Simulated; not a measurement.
# Simulated STM of Rh(111)-(√3×√3)R30°-Ag surface alloy, part 3 of 3

What would an STM show on Rh(111)-(√3×√3)R30°-Ag surface alloy at several biases?

Plane-wave DFT, PBE-D3(BJ), built-in PAW (the session's first sound run).

So far, work function, upper face (eV): step 2 (relaxation) 4.99; step 3 (band densities for the images) 4.99.

## Step 4: A changed input

Level of this step: plane-wave DFT, PBE-D3(BJ), built-in PAW; Tersoff-Hamann images.

A run with a changed input: it repeats the earlier run that gave the images with kpoints.mp_grid.grid from [18, 18, 1] to [4, 4, 1]; its output block differs too.

input.yaml

```yaml
crystal:
  lattice:
    - [4.6540305113, 0.0, 0.0]
    - [2.3270152556, 4.0305086528, 0.0]
    - [0.0, 0.0, 23.9297930688]
  atoms:
    - { symbol: Rh, position: [0.0, 0.0, 0.3552057461] }
    - { symbol: Rh, position: [0.3333333333, 0.3333333333, 0.3552057461] }
    - { symbol: Rh, position: [0.6666666667, 0.6666666667, 0.3552057461] }
    - { symbol: Rh, position: [1.7e-09, 0.6666666667, 0.446887735] }
    - { symbol: Rh, position: [0.3333333317, 1.7e-09, 0.446887735] }
    - { symbol: Rh, position: [0.6666666667, 0.3333333317, 0.446887735] }
    - { symbol: Rh, position: [-0.0037083504, 0.3370416837, 0.5370008978] }
    - { symbol: Rh, position: [0.3370416837, 0.6666666667, 0.5370008978] }
    - { symbol: Rh, position: [0.6666666667, -0.0037083504, 0.5370008978] }
    - { symbol: Rh, position: [0.0, 0.0, 0.6269028811] }
    - { symbol: Rh, position: [0.3333333333, 0.3333333333, 0.6269028811] }
    - { symbol: Ag, position: [0.6666666667, 0.6666666667, 0.646265248] }
kpoints:
  mp_grid: { grid: [4, 4, 1] }
hamiltonian:
  xc: pbe
  dispersion: d3bj
scf:
  occupations: { method: fermi_dirac, width: 0.05 }
  convergence: { dr2_threshold: 1.0e-09 }
  n_extra_bands: 25
efield:
  axis: 3
  dipole_correction: true
  ramp_position: 0.97
  ramp_width: 0.06
output:
  band_densities: [{ e_range: [-1.0, 0] }, { e_range: [0, 1.0] }]
  write_potential: true
  write_density: true
  volumetric_format: npy
```

Launch:

```
$ dft run input.yaml --threads 4 --pin off --max-ram 6144MiB --backend cpu --events-out ev --progress --plain --runs-dir out
```

Numbers of over 12 decimals in the logs are rounded to 6 here.

The log of the run:

```text
[...]
Crystal: 12 atoms, lattice volume = 448.878 Å³
Basis set: ecut = 420 eV, 8797 PW (Γ)
Bands: 128, of which v1, the nominal top of the filled ones, is band 103 counted from 1 (102 counted from 0)
Symmetry: 6 space group operations
[...]
k-points: 4 of 16 (time reversal used)
[...]
SCF iter   1: F=—  HF=-78023.481501 eV  |F-HF|=—  |Δ(HF+E_count)|=         —  Δρ=1.32e-2  dr2=8.83e0  ethr=1.77e-3  p=0.044 e·Å  D=1.79e-2 V/Å  ΔV_dip=-0.43 eV  dr2_dipole=3.42e0  V_vac-E_F(+/−)=4.64/5.07 eV  ⟨swp⟩=8.2  Hψ=2368  notcnv=0  defer=27
[...]
SCF iter  12: F=-78023.395922 eV  HF=-78023.395922 eV  |F-HF|=4.95e-10  |Δ(HF+E_count)|=   1.18e-9  Δρ=1.95e-7  dr2=3.21e-10  ethr=1.00e-12  p=0.014 e·Å  D=5.50e-3 V/Å  ΔV_dip=-0.13 eV  dr2_dipole=4.19e-11  V_vac-E_F(+/−)=5.01/5.14 eV  ⟨swp⟩=1.8  Hψ=1367  notcnv=0
SCF 1 converged in 12 iterations: F = -78023.395922 eV  dr2 = 3.21e-10
[...]
SCF converged after 12 iterations
Free energy (F): -78023.395922 eV
[...]
Internal energy: -78023.276094 eV  (E = F + TS)
E sigma→0 (E₀):  -78023.336008 eV
Entropy (-TS):   -0.119828 eV (-9.986 meV/atom)
Fermi energy:    5.031641 eV
Dipole field:    D = 0.005494 V/Å  (p = 0.013630 e·Å, saw-weighted, corrected)
Work function:   Φ+ = 5.0082 eV   Φ− = 5.1397 eV
[...]
--- Band table (eV) ---
  k-point 0: bands = [... 99 lower, 4.2946, 4.7226, 4.7226, 4.8937, 4.9578, 5.0113, 5.2311, 5.2311, ... 21 higher]
  k-point 1: bands = [... 99 lower, 4.4534, 4.6119, 4.7210, 4.7946, 5.0765, 5.2002, 5.2569, 5.3563, ... 21 higher]
  k-point 2: bands = [... 99 lower, 4.9241, 4.9613, 5.1703, 5.1753, 5.2347, 5.2668, 5.3049, 5.3178, ... 21 higher]
  k-point 3: bands = [... 99 lower, 4.6525, 4.6546, 4.7506, 4.9218, 5.0131, 5.2273, 5.2406, 5.2902, ... 21 higher]
--- Band densities, each state counted as filled ---
  window                                       electrons  max residual (eV)  cut levels
  e_range: [-1, 0]                             19.125000             1.7e-6           0
  e_range: [0, 1]                              15.250000             1.9e-4           0
```

The job ended after 9.9 s (4 threads of Intel Xeon Platinum 8259CL at 2.50GHz (Skylake/Cascade Lake), shared host; peak memory 1.2 GiB).

```
                                    quantity  this run  earlier run  difference
              work function, upper face (eV)     5.008        4.989       0.019
              work function, lower face (eV)     5.140        5.166      -0.027
               dipole along the normal (e·Å)   0.01363      0.01837     -0.0047
                decay constant at -1 V (Å⁻¹)     1.204        1.226      -0.022
corrugation at -1 V, setpoint from 2.5 Å (Å)    0.1663       0.1258       0.041
                decay constant at +1 V (Å⁻¹)     1.070        1.104      -0.034
corrugation at +1 V, setpoint from 2.5 Å (Å)    0.1063      0.09694      0.0094
```

What moves beyond 0.01 in its unit (for the dipole 0.5 % and 5e-5 e·Å, for corrugations under 0.1 Å a tenth of their size): dipole along the normal (-0.00474 e·Å), corrugation at -1 V, setpoint from 2.5 Å (+0.0405 Å), decay constant at +1 V (-0.0336 Å⁻¹), work function, lower face (-0.0266 eV) and decay constant at -1 V (-0.0223 Å⁻¹), among others.

The change shows in the results, which are not taken further.

## Step 5: A changed input: crystal.symmetry = {"detect": false}

Another changed input: it repeats the earlier run that gave the images with crystal.symmetry to detect: false; its output block differs too.

Changes to input.yaml since step 4:

```diff
@@ -18,4 +18,5 @@
     - { symbol: Ag, position: [0.6666666667, 0.6666666667, 0.646265248] }
+  symmetry: { detect: false }
 kpoints:
-  mp_grid: { grid: [4, 4, 1] }
+  mp_grid: { grid: [18, 18, 1] }
 hamiltonian:
```

The log of the run:

```text
[...]
Crystal: 12 atoms, lattice volume = 448.878 Å³
Basis set: ecut = 420 eV, 8797 PW (Γ)
Bands: 128, of which v1, the nominal top of the filled ones, is band 103 counted from 1 (102 counted from 0)
Symmetry: 1 space group operations
k-points: 164 of 324 (time reversal used)
[...]
SCF iter   1: F=—  HF=-78023.362434 eV  |F-HF|=—  |Δ(HF+E_count)|=         —  Δρ=1.34e-2  dr2=1.04e1  ethr=1.77e-3  p=0.044 e·Å  D=1.79e-2 V/Å  ΔV_dip=-0.43 eV  dr2_dipole=4.07e0  V_vac-E_F(+/−)=4.65/5.08 eV  ⟨swp⟩=8.3  Hψ=96182  notcnv=0  defer=951
[...]
SCF iter  12: F=-78023.284523 eV  HF=-78023.284523 eV  |F-HF|=1.60e-10  |Δ(HF+E_count)|=   1.56e-9  Δρ=1.27e-7  dr2=1.12e-10  ethr=1.00e-12  p=0.018 e·Å  D=7.41e-3 V/Å  ΔV_dip=-0.18 eV  dr2_dipole=1.61e-12  V_vac-E_F(+/−)=4.99/5.17 eV  ⟨swp⟩=3.0  Hψ=44161  notcnv=0
SCF 1 converged in 12 iterations: F = -78023.284523 eV  dr2 = 1.12e-10
[...]
WARN: The input density's exchange-correlation potential varies sharply where the density is thin. Do not read a vacuum level from v_tot or v_xc, or from such a field of the output density. On a cell that repeats whose density bears no net charge and no dipole along the vacuum's axis use v_es (v_loc + v_h of the components); under efield.dipole_correction with no amplitude use v_es + v_field, which holds any external [...]
SCF converged after 12 iterations
the last check of whether an eigenvalue changes by more than its tolerance under the output density was not made (no_room)
Free energy (F): -78023.284523 eV
[...]
Internal energy: -78023.136136 eV  (E = F + TS)
E sigma→0 (E₀):  -78023.210330 eV
Entropy (-TS):   -0.148387 eV (-12.366 meV/atom)
Fermi energy:    5.023112 eV
Dipole field:    D = 0.007414 V/Å  (p = 0.018392 e·Å, saw-weighted, corrected)
Work function:   Φ+ = 4.9890 eV   Φ− = 5.1664 eV
[...]
--- Band table (eV; the first three rows and the last of 164) ---
  k-point 0: bands = [... 99 lower, 4.2983, 4.7248, 4.7248, 4.8913, 4.9657, 5.0283, 5.2387, 5.2387, ... 21 higher]
  k-point 1: bands = [... 99 lower, 4.3332, 4.5528, 4.7280, 4.8763, 4.9950, 5.0703, 5.2265, 5.2405, ... 21 higher]
  k-point 2: bands = [... 99 lower, 4.3687, 4.4570, 4.6732, 4.8145, 4.9210, 4.9889, 5.2280, 5.2633, ... 21 higher]
  k-point 163: bands = [... 99 lower, 4.9291, 4.9560, 5.1786, 5.1913, 5.2409, 5.2779, 5.3169, 5.3225, ... 21 higher]
--- Band densities, each state counted as filled ---
  window                                       electrons  max residual (eV)  cut levels
  e_range: [-1, 0]                             17.864198             3.0e-6           0
  e_range: [0, 1]                              16.944444             4.3e-4           0
```

Elapsed: 4.6 min, on 4 threads; peak memory 5.6 GiB; 18 min of CPU time.

This step gave:

- dipole along the normal: 0.01839 e·Å
- step between the vacuum levels: -0.1774 eV

Tip height over the top atom over a1 and a2. Constant current at the density 6.694e-04 e/Å^3, sample bias -1 V.

Values in Å, 16 rows by 16 columns:
```
2.51 2.51 2.50 2.49 2.48 2.48 2.48 2.50 2.51 2.51 2.50 2.49 2.48 2.48 2.49 2.50
2.50 2.50 2.50 2.49 2.48 2.48 2.50 2.51 2.53 2.54 2.53 2.52 2.50 2.49 2.48 2.49
2.48 2.49 2.49 2.49 2.48 2.49 2.50 2.52 2.54 2.56 2.56 2.55 2.52 2.50 2.48 2.48
2.47 2.47 2.48 2.48 2.48 2.48 2.50 2.52 2.55 2.57 2.58 2.57 2.55 2.52 2.50 2.48
2.47 2.47 2.47 2.47 2.47 2.48 2.49 2.52 2.55 2.57 2.59 2.59 2.57 2.54 2.51 2.48
2.48 2.47 2.47 2.47 2.47 2.48 2.48 2.50 2.53 2.56 2.58 2.59 2.58 2.56 2.53 2.50
2.48 2.48 2.48 2.48 2.48 2.48 2.48 2.49 2.51 2.54 2.56 2.57 2.57 2.56 2.54 2.51
2.49 2.48 2.48 2.49 2.49 2.49 2.49 2.48 2.49 2.51 2.53 2.54 2.55 2.55 2.53 2.51
2.49 2.48 2.49 2.50 2.50 2.50 2.50 2.49 2.48 2.48 2.50 2.51 2.52 2.52 2.52 2.50
2.48 2.48 2.49 2.50 2.51 2.51 2.51 2.50 2.48 2.48 2.48 2.48 2.50 2.50 2.50 2.49
2.48 2.48 2.48 2.49 2.50 2.51 2.51 2.50 2.49 2.48 2.47 2.47 2.48 2.48 2.49 2.48
2.48 2.47 2.47 2.48 2.49 2.50 2.51 2.50 2.49 2.48 2.47 2.47 2.47 2.48 2.48 2.48
2.49 2.48 2.47 2.47 2.48 2.49 2.50 2.50 2.49 2.48 2.47 2.47 2.47 2.48 2.49 2.49
2.50 2.49 2.48 2.47 2.47 2.48 2.48 2.49 2.49 2.48 2.47 2.47 2.48 2.49 2.50 2.50
2.51 2.50 2.49 2.47 2.47 2.47 2.48 2.48 2.48 2.48 2.48 2.47 2.48 2.49 2.50 2.51
2.51 2.51 2.50 2.48 2.47 2.47 2.48 2.48 2.49 2.49 2.48 2.48 2.48 2.49 2.50 2.51
```
Columns: a1 from 0 to 0.938; rows upwards: a2 from 0 to 0.938.

Tip height over the top atom over a1 and a2. Constant current at the density 7.674e-04 e/Å^3, sample bias +1 V.

Ten even steps from '_' (2.467 Å) to '@' (2.562 Å):
```
****++--::::::------::......--++
======--::::--==++++++--::::::--
::----::..::--==**####**==--::::
........__..::==##%%@@%%##==--::
..__________..--**%%@@@@%%**==::
....__________::++##@@@@@@##++--
::..::::........--++##%%%%##++--
::::::------::::::--++**##**++--
..::--==++++==--::::--======--::
__..::==****++==::....::----::..
____..--++****++--::....::::::..
______..--++++++--::____..::::..
::..____::--====--..____..::----
==--..____::::--::..____..--==++
**==--..__....::::..____..--==**
****==::......::::..______::==**
```
Columns: a1 from 0 to 0.938; rows upwards: a2 from 0 to 0.938.

| quantity | this run | earlier run | difference |
| --- | --- | --- | --- |
| work function, upper face (eV) | 4.989 | 4.989 | -8.2e-5 |
| work function, lower face (eV) | 5.166 | 5.166 | 9.2e-5 |
| dipole along the normal (e·Å) | 0.01839 | 0.01837 | 1.8e-5 |
| decay constant at -1 V (Å⁻¹) | 1.226 | 1.226 | -4.2e-6 |
| corrugation at -1 V, setpoint from 2.5 Å (Å) | 0.1258 | 0.1258 | 3.9e-6 |
| decay constant at +1 V (Å⁻¹) | 1.104 | 1.104 | -7.6e-6 |
| corrugation at +1 V, setpoint from 2.5 Å (Å) | 0.09694 | 0.09694 | 4.9e-6 |

Nothing in the table moves by 0.01 in its unit (for the dipole 0.5 % and 5e-5 e·Å). The run took 12 SCF cycles against 11.

## Step 6: Results

```
work function                                                         : 4.99 eV
filled states, sample bias -0.3 V, setpoint the mean density at 2.5 Å : corrugation 0.087 Å, highest over Rh
filled states, sample bias -0.3 V, setpoint the mean density at 4 Å   : corrugation 0.012 Å, highest over Rh
filled states, sample bias -1 V, setpoint the mean density at 2.5 Å   : corrugation 0.13 Å, highest over Ag
filled states, sample bias -1 V, setpoint the mean density at 4 Å     : corrugation 0.039 Å, highest over Ag
filled states, sample bias -2 V, setpoint the mean density at 2.5 Å   : corrugation 0.25 Å, highest over Ag
filled states, sample bias -2 V, setpoint the mean density at 4 Å     : corrugation 0.12 Å, highest over Ag
empty states, sample bias +0.3 V, setpoint the mean density at 2.5 Å  : corrugation 0.13 Å, highest over Rh
empty states, sample bias +0.3 V, setpoint the mean density at 4 Å    : corrugation 0.016 Å, highest over Rh
empty states, sample bias +1 V, setpoint the mean density at 2.5 Å    : corrugation 0.097 Å, highest over Ag
empty states, sample bias +1 V, setpoint the mean density at 4 Å      : corrugation 0.030 Å, highest over Ag
empty states, sample bias +2 V, setpoint the mean density at 2.5 Å    : corrugation 0.15 Å, highest over Ag
empty states, sample bias +2 V, setpoint the mean density at 4 Å      : corrugation 0.053 Å, highest over Ag
```

**Reading.** The bright spots lie over Rh or, by bias and height, over Ag in the filled states and over Rh or, by bias and height, over Ag in the empty states, with corrugations from 0.012 to 0.25 Å. Between 3 and 5 Å the density falls as exp(−2κz) with κ from 1.04 to 1.27 Å⁻¹, so the current drops by a factor of 8.0 to 13 per ångström. The Tersoff-Hamann model takes an s-wave tip and leaves out forces between tip and sample. Images nearer than 3 Å are at the edge of what it can describe. The in-plane cell was held at the value typed in, not relaxed. Spin-orbit coupling is left out, which matters for the bands of elements this heavy.

[Logs are printed without paths, hosts, clocks, repeated set-up lines and the standing remarks that a program may print on its own settings, such as how far it seeks lower states.]

[Hosts, paths, dates, database ids (printed as entryN), source tags and the programs' standing remarks are cut or masked in the printed files.]
